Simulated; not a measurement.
# 1T-SiS2 monolayer in a perpendicular field, part 3 of 3

What dipole does a perpendicular field induce in the 1T-SiS2 monolayer, and does the gap follow? A positive field points along +c.

Plane-wave DFT, r2SCAN-D4, built-in PAW.

So far, gap along the path (eV): 1.79 in steps 3, 5, 6, 7 and 8.

## Step 9: Response, atoms held

This step: plane-wave DFT, r2SCAN-D4, built-in PAW; response to a field along the normal, atoms held.

The dipoles give the slope, and the difference of two potentials shows where the field is screened.

Numbers from this step:

* equivalent conductor thickness p/(ε₀AE): 4.506 Å
* distance between the outer atoms: 2.624 Å

Dipole of the cell against applied field:

| applied field (V/Å) | dipole of the cell (e·Å) |
| --- | --- |
| -0.250 | -0.0580 |
| -0.030 | -0.00696 |
| 0.000 | 1.4e-6 |
| 0.030 | 0.00696 |
| 0.150 | 0.0348 |
| 0.250 | 0.0580 |

Local field over the applied field, running mean. From the potentials at -0.03 and 0.03 V/Å; running mean over 2.5 Å. Local field over applied field against z:

z (Å), local field over applied field and a bar:
```
      4.5      0.999 ##############################
      5.0      0.998 ##############################
      5.5      0.992 ##############################
      6.0      0.975 #############################
      6.5      0.928 ############################
      7.0      0.828 ########################
      7.5      0.674 ###################
      8.0      0.497 ##############
      8.5      0.318 ########
      9.0      0.190 ####
      9.5      0.124 #
     10.0      0.085 
     10.5      0.080 
     11.0      0.112 #
     11.5      0.170 ###
     12.0      0.279 #######
     12.5      0.451 ############
     13.0      0.632 ##################
     13.5      0.793 #######################
     14.0      0.909 ###########################
     14.5      0.967 #############################
     15.0      0.990 ##############################
     15.5      0.997 ##############################
     16.0      0.999 ##############################
```

Electrons, planar mean, per unit field. Induced electron density against z:

| z (Å) | induced electron density (e/Å³ per V/Å) |
| --- | --- |
| 4.5 | 2.2e-6 |
| 5.0 | 8.2e-6 |
| 5.5 | 3.0e-5 |
| 6.0 | 1.0e-4 |
| 6.5 | 3.4e-4 |
| 7.0 | 9.9e-4 |
| 7.5 | 0.00235 |
| 8.0 | 0.00361 |
| 8.5 | 0.00210 |
| 9.0 | 0.00127 |
| 9.5 | -1.8e-4 |
| 10.0 | -0.00183 |
| 10.5 | 0.00130 |
| 11.0 | 9.8e-4 |
| 11.5 | -0.00131 |
| 12.0 | -0.00155 |
| 12.5 | -0.00356 |
| 13.0 | -0.00276 |
| 13.5 | -0.00126 |
| 14.0 | -4.5e-4 |
| 14.5 | -1.4e-4 |
| 15.0 | -4.1e-5 |
| 15.5 | -1.1e-5 |
| 16.0 | -3.1e-6 |

The smaller of the gaps on the path and on the k-mesh, counted as 0 under 0.03 eV. The gap stays at 1.79 eV for applied field from -0.25 to 0.25 V/Å.

By hand: between -0.03 and 0.03 V/Å the dipole changes by 0.01391 e·Å, a slope of 0.2318 e·Å²/V. A perfect conductor of thickness t has p = ε₀AEt, so t = 180.95 × 0.2318 / 9.310 = 4.51 Å (e/ε₀ = 180.95 V·Å, A in Å²).

The induced dipole is that of a conductor 4.51 Å thick.

## Step 10: A changed input: basis.xc_grid = 2 and scf.occupations.width = 0.01

This step: plane-wave DFT, r2SCAN-D4, built-in PAW.

A run with a changed input: it repeats the earlier run at 0.03 V/Å with basis.xc_grid to 2 and scf.occupations.width from 0.05 to 0.01.

input.yaml

```yaml
crystal:
  lattice:
    - [3.2787438222, 0.0, 0.0]
    - [-1.6393719111, 2.8394754425, 0.0]
    - [0.0, 0.0, 20.6241560513]
  atoms:
    - { symbol: S, position: [0.6666666667, 0.3333333333, 0.4363814925] }
    - { symbol: Si, position: [0.0, 0.0, 0.5] }
    - { symbol: S, position: [0.3333333333, 0.6666666667, 0.5636185075] }
kpoints:
  mp_grid: { grid: [18, 18, 1] }
  band_path:
    path: [[0, 0, 0], [0.5, 0, 0], [0.33333333, 0.33333333, 0], [0, 0, 0]]
    npoints: 16
hamiltonian:
  xc: r2scan
  dispersion: d4
scf:
  occupations: { method: fermi_dirac, width: 0.01 }
  convergence: { dr2_threshold: 1.0e-10 }
efield:
  axis: 3
  dipole_correction: true
  ramp_position: 0.97
  ramp_width: 0.06
  amplitude: 0.03
output:
  write_potential: true
  write_density: true
  volumetric_format: npy
basis:
  xc_grid: 2
```

On the command line:

```
$ dft run input.yaml --threads 2 --pin off --max-ram 3072MiB --backend cpu --events-out ev --progress --plain --runs-dir out
```

Numbers of over 12 decimals in the logs are rounded to 6 here.

Log:

```text
[...]
Crystal: 3 atoms, lattice volume = 192.009 Å³
Basis set: ecut = 500 eV, 4773 PW (Γ), exchange–correlation on 48×48×320 points (8 copies of the dense FFT grid, shifted against one another)
Bands: 12, of which v1, the nominal top of the filled ones, is band 8 counted from 1 (7 counted from 0)
Symmetry: 6 space group operations
k-points: 37 of 324 (time reversal used)
[...]
SCF iter   1: F=—  HF=-2452.768946 eV  |F-HF|=—  |Δ(HF+E_count)|=         —  Δρ=3.21e-3  dr2=2.79e-2  dr2_τ=3.70e-2  ethr=1.77e-3  p=0.000 e·Å  D=3.12e-14 V/Å  ΔV_dip=-0.00 eV  dr2_dipole=7.90e-4  V_vac-E_F(+/−)=5.91/5.35 eV  ⟨swp⟩=10.7  Hψ=4609  notcnv=0
[...]
SCF iter  10: F=-2452.828145 eV  HF=-2452.828145 eV  |F-HF|=3.37e-11  |Δ(HF+E_count)|=   1.19e-9  Δρ=8.99e-8  dr2=1.36e-11  dr2_τ=4.83e-13  ethr=1.00e-12  p=0.007 e·Å  D=6.55e-3 V/Å  ΔV_dip=-0.14 eV  dr2_dipole=5.74e-16  V_vac-E_F(+/−)=6.06/5.63 eV  ⟨swp⟩=4.3  Hψ=1639  notcnv=0
SCF 1 converged in 10 iterations: F = -2452.828145 eV  dr2 = 1.36e-11
[...]
SCF converged after 10 iterations
Free energy (F): -2452.828145 eV
[...]
Internal energy: -2452.828145 eV  (E = F + TS)
E sigma→0 (E₀):  -2452.828145 eV
Fermi energy:    -2.278009 eV
Dipole field:    D = 0.006555 V/Å  (p = 0.006955 e·Å, saw-weighted, corrected)
Work function:   not extracted (applied field tilts the vacuum); planar V_es + V_field profile in the machine report
[...]
--- Band table (eV; the first three rows and the last of 37) ---
  k-point 0: bands = [... 4 lower, -3.6617, -3.6617, -3.5646, -3.5646, 1.4945, 2.0072, 2.5016, 2.5016]
  k-point 1: bands = [... 4 lower, -4.1721, -4.0042, -3.5792, -3.3271, 1.6258, 2.2309, 2.5612, 2.5988]
  k-point 2: bands = [... 4 lower, -4.4415, -4.2461, -4.0315, -3.1880, 1.4824, 2.6305, 2.8824, 3.1543]
  k-point 36: bands = [... 4 lower, -8.1890, -7.7285, -4.2491, -4.2439, 0.4832, 3.9825, 3.9903, 5.3839]
```

Elapsed: 15 s, on 2 threads of Intel Xeon Platinum 8223CL at 3.00GHz (Skylake/Cascade Lake), shared host; peak memory 0.56 GiB; 29 s of CPU time.

Numbers from this step:

```
gap on the k-mesh                 : 1.803 eV
dipole along the normal           : 0.006955 e·Å
gap along the path                : 1.793 eV
gap, the smaller of path and mesh : 1.793 eV
```

The electronic bands at the labelled points (eV, zero at the Fermi level of the run, which the smearing sets inside the gap):

| point | band 5 | band 6 | band 7 | band 8 | band 9 | band 10 | band 11 | band 12 |
| --- | --- | --- | --- | --- | --- | --- | --- | --- |
| Γ | -1.38 | -1.38 | -1.29 | -1.29 | 3.77 | 4.29 | 4.78 | 4.78 |
| halfway | -3.47 | -3.20 | -1.78 | -1.07 | 2.40 | 5.31 | 5.89 | 6.25 |
| M | -4.05 | -3.51 | -1.98 | -1.53 | 0.90 | 4.78 | 4.96 | 6.33 |
| halfway | -5.36 | -4.02 | -2.19 | -1.77 | 2.31 | 5.57 | 6.19 | 6.23 |
| K | -5.91 | -5.45 | -1.97 | -1.97 | 2.76 | 6.26 | 6.27 | 7.66 |
| halfway | -4.81 | -2.67 | -2.33 | -1.43 | 3.28 | 5.27 | 6.09 | 6.79 |
| Γ | -1.38 | -1.38 | -1.29 | -1.29 | 3.77 | 4.29 | 4.78 | 4.78 |

The electronic bands as a text plot (rows in eV, shown from -8.9 to 4.8 only):

```
    4.5 |++++                                               +++++
    3.9 |++++++                                           +++++++
    3.4 |      +                                ++++++++++
    2.8 |       +++                  +++++++++++
    2.2 |          ++             +++
    1.6 |            +++        ++
    1.1 |               ++++++++
    0.5 |
   -0.1 |
   -0.6 |    ***
   -1.2 |****   **********                     ********  ********
   -1.8 |**************************************        **********
   -2.3 |  * ***                  ******  *****    ****      ***
   -2.9 |   *   ***                            *******      *
   -3.5 |    **    ***** *********               **       **
   -4.1 |      *     **********   ***          **      ***
   -4.6 |       *              ***   **      **    ******
   -5.2 |        ***              **   ************   *
   -5.8 |           ****            *********      ***
   -6.3 |***********    **         ****   *********   ***********
   -6.9 |           *     *********                 **
   -7.5 |            *                           ***
   -8.0 |             ***                       *
   -8.6 |                ***                 ***
         Γ                   M           K                      Γ
```

| quantity | this run | earlier run | difference |
| --- | --- | --- | --- |
| dipole along the normal (e·Å) | 0.006955 | 0.006955 | -6.3e-8 |
| gap along the path (eV) | 1.793 | 1.793 | -1.7e-5 |
| smallest direct gap along the path (eV) | 2.421 | 2.421 | -1.4e-5 |

Nothing in the table moves by 0.01 in its unit (for the dipole 0.5 % and 5e-5 e·Å).

## Step 11: The same run with other settings

Another changed input: it repeats the earlier run at 0.03 V/Å with kpoints.mp_grid.shift to [0.5, 0.5, 0.0] and scf.eigensolver.kind to davidson.

Edit input.yaml of step 10 so:

```diff
@@ -10,3 +10,3 @@
 kpoints:
-  mp_grid: { grid: [18, 18, 1] }
+  mp_grid: { grid: [18, 18, 1], shift: [0.5, 0.5, 0.0] }
   band_path:
@@ -18,4 +18,5 @@
 scf:
-  occupations: { method: fermi_dirac, width: 0.01 }
+  occupations: { method: fermi_dirac, width: 0.05 }
   convergence: { dr2_threshold: 1.0e-10 }
+  eigensolver: { kind: davidson }
 efield:
@@ -30,3 +31 @@
   volumetric_format: npy
-basis:
-  xc_grid: 2
```

Log:

```text
Warning: crystal.symmetry: narrowed to the stabiliser of the k-point mesh — unitary ops 6 → 2; excluded 4 operations that carry a point of the 18×18×1 mesh (shift [0.5, 0.5, 0]) off the mesh (the run samples exactly the mesh kpoints.mp_grid names, as under crystal.symmetry.detect: false, and its converged state has the mesh's symmetry, not the crystal's; ε∞, the Born charges and the force constants of a linear response (`dielectric:` by the response, `phonons.method: dfpt`) are averaged over those of the crystal's operations that the state keeps within a tolerance, where `mesh_tensors`, `unaveraged_element` or `gamma_mean_max_change_ev_ang2` stands beside them; [rest of the remark cut]
[...]
Crystal: 3 atoms, lattice volume = 192.009 Å³
Basis set: ecut = 500 eV, 4773 PW (Γ), exchange–correlation on 96×96×640 points (64 copies of the dense FFT grid, shifted against one another)
Bands: 12, of which v1, the nominal top of the filled ones, is band 8 counted from 1 (7 counted from 0)
Symmetry: 2 space group operations
k-points: 90 of 324 (time reversal used)
[...]
SCF iter   1: F=—  HF=-2452.768668 eV  |F-HF|=—  |Δ(HF+E_count)|=         —  Δρ=3.20e-3  dr2=2.65e-2  dr2_τ=3.70e-2  ethr=1.77e-3  p=0.000 e·Å  D=3.12e-14 V/Å  ΔV_dip=-0.00 eV  dr2_dipole=7.89e-4  V_vac-E_F(+/−)=5.89/5.32 eV  ⟨swp⟩=10.6  Hψ=6205  notcnv=0
[...]
SCF iter  11: F=-2452.828270 eV  HF=-2452.828270 eV  |F-HF|=4.09e-11  |Δ(HF+E_count)|=  3.14e-10  Δρ=1.10e-7  dr2=4.60e-11  dr2_τ=1.09e-12  ethr=1.74e-11  p=0.007 e·Å  D=6.55e-3 V/Å  ΔV_dip=-0.14 eV  dr2_dipole=2.46e-12  V_vac-E_F(+/−)=6.04/5.61 eV  ⟨swp⟩=3.0  Hψ=2235  notcnv=0
SCF 1 converged in 11 iterations: F = -2452.828270 eV  dr2 = 4.60e-11
[...]
SCF converged after 11 iterations
Free energy (F): -2452.828270 eV
[...]
Internal energy: -2452.828270 eV  (E = F + TS)
E sigma→0 (E₀):  -2452.828270 eV
Fermi energy:    -2.251933 eV
Dipole field:    D = 0.006553 V/Å  (p = 0.006953 e·Å, saw-weighted, corrected)
Work function:   not extracted (applied field tilts the vacuum); planar V_es + V_field profile in the machine report
[...]
--- Band table (eV; the first three rows and the last of 90) ---
  k-point 0: bands = [... 4 lower, -4.0450, -4.0316, -3.4578, -3.4212, 1.6069, 2.1882, 2.5084, 2.5924]
  k-point 1: bands = [... 4 lower, -4.5361, -4.2150, -3.7670, -3.2669, 1.5818, 2.4997, 2.7919, 3.0538]
  k-point 2: bands = [... 4 lower, -5.0288, -4.3578, -4.1665, -3.2274, 1.1551, 2.9331, 3.2000, 3.6459]
  k-point 89: bands = [... 4 lower, -6.3144, -5.8091, -4.2380, -3.7971, -1.3605, 2.5201, 2.6798, 4.0880]
```

Run time: 34 s. Hardware: 2 threads; peak memory 0.82 GiB.

This step gave:

| Property | Result |
| --- | --- |
| dipole along the normal | 0.006953 e·Å |

Deep bands are left out, so band numbers here count from the lowest band kept and differ from the log's. Electronic bands along the path, in eV, zero at the Fermi level of the run, which the smearing sets inside the gap; v1 is the highest filled band, c1 the lowest empty one:

| point | v4 | v3 | v2 | v1 | c1 | c2 | c3 | c4 |
| --- | --- | --- | --- | --- | --- | --- | --- | --- |
| Γ | -1.41 | -1.41 | -1.31 | -1.31 | 3.75 | 4.26 | 4.75 | 4.75 |
| halfway | -3.50 | -3.23 | -1.81 | -1.10 | 2.38 | 5.28 | 5.86 | 6.22 |
| M | -4.07 | -3.53 | -2.00 | -1.55 | 0.87 | 4.76 | 4.94 | 6.30 |
| halfway | -5.38 | -4.05 | -2.22 | -1.79 | 2.28 | 5.55 | 6.16 | 6.21 |
| K | -5.94 | -5.48 | -2.00 | -1.99 | 2.74 | 6.23 | 6.24 | 7.64 |
| halfway | -4.84 | -2.70 | -2.36 | -1.46 | 3.25 | 5.24 | 6.07 | 6.76 |
| Γ | -1.41 | -1.41 | -1.31 | -1.31 | 3.75 | 4.26 | 4.75 | 4.75 |

The electronic bands as a text plot (rows in eV, shown from -8.9 to 4.8 only):

```
    4.5 |++++                                               +++++
    3.9 |++++++                                           +++++++
    3.3 |      +                                ++++++++++
    2.8 |       +++                  +++++++++++
    2.2 |          ++             +++
    1.6 |            +++        ++
    1.0 |               ++++++++
    0.5 |
   -0.1 |
   -0.7 |    ***
   -1.2 |****   **********                     ********  ********
   -1.8 |**************************************        **********
   -2.4 |  * ***                  ******  *****    ****      ***
   -2.9 |   *   ***                            *******      *
   -3.5 |    **    ***** *********               **       **
   -4.1 |      *     **********   ***          **      ***
   -4.6 |       *              ***   **      **    ******
   -5.2 |        ***              **   ************   *
   -5.8 |           ****            *********      ***
   -6.4 |***********    **         ****   *********   ***********
   -6.9 |           *     *********                 **
   -7.5 |            *                           ***
   -8.1 |             ***                       *
   -8.6 |                ***                 ***
         Γ                   M           K                      Γ
```

| quantity | this run | earlier run | difference |
| --- | --- | --- | --- |
| dipole along the normal (e·Å) | 0.006953 | 0.006955 | -2.2e-6 |
| gap along the path (eV) | 1.793 | 1.793 | -1.0e-6 |
| smallest direct gap along the path (eV) | 2.421 | 2.421 | -1.0e-6 |

Nothing in the table moves by 0.01 in its unit (for the dipole 0.5 % and 5e-5 e·Å). The run took 11 SCF cycles against 10.

On this path the gap is indirect, 1.79 eV, with the valence top between Γ and M and the conduction bottom at M. The least direct gap is 2.42 eV.

## Step 12: Results

```
gap without field                          : 1.79 eV
ionisation energy, upper face              : 6.76 eV
electron affinity, upper face              : 4.96 eV
equivalent conductor thickness, atoms held : 4.51 Å
```

**Reading.** The induced dipole equals that of a perfect conductor 4.51 Å thick, while the outer atoms lie 2.62 Å apart; an out-of-plane ε follows only once a thickness t is chosen, by 1 − 1/ε = 4.51 Å / t. The gap stays within 0.01 eV of 1.79 eV over the fields run, up to 0.25 V/Å in size. Semilocal functionals give gaps that are too small, and excitons are not included.

[Logs are printed without paths, hosts, clocks, repeated set-up lines and the standing remarks that a program may print on its own settings, such as how far it seeks lower states.]

[Hosts, paths, dates, database ids (printed as entryN), source tags and the programs' standing remarks are cut or masked in the printed files.]

[Maps of the electrostatic potential energy from the program leave out the sawtooth potential of an applied field or a dipole correction, so their vacuum need not be flat; planar profiles and work functions include it.]
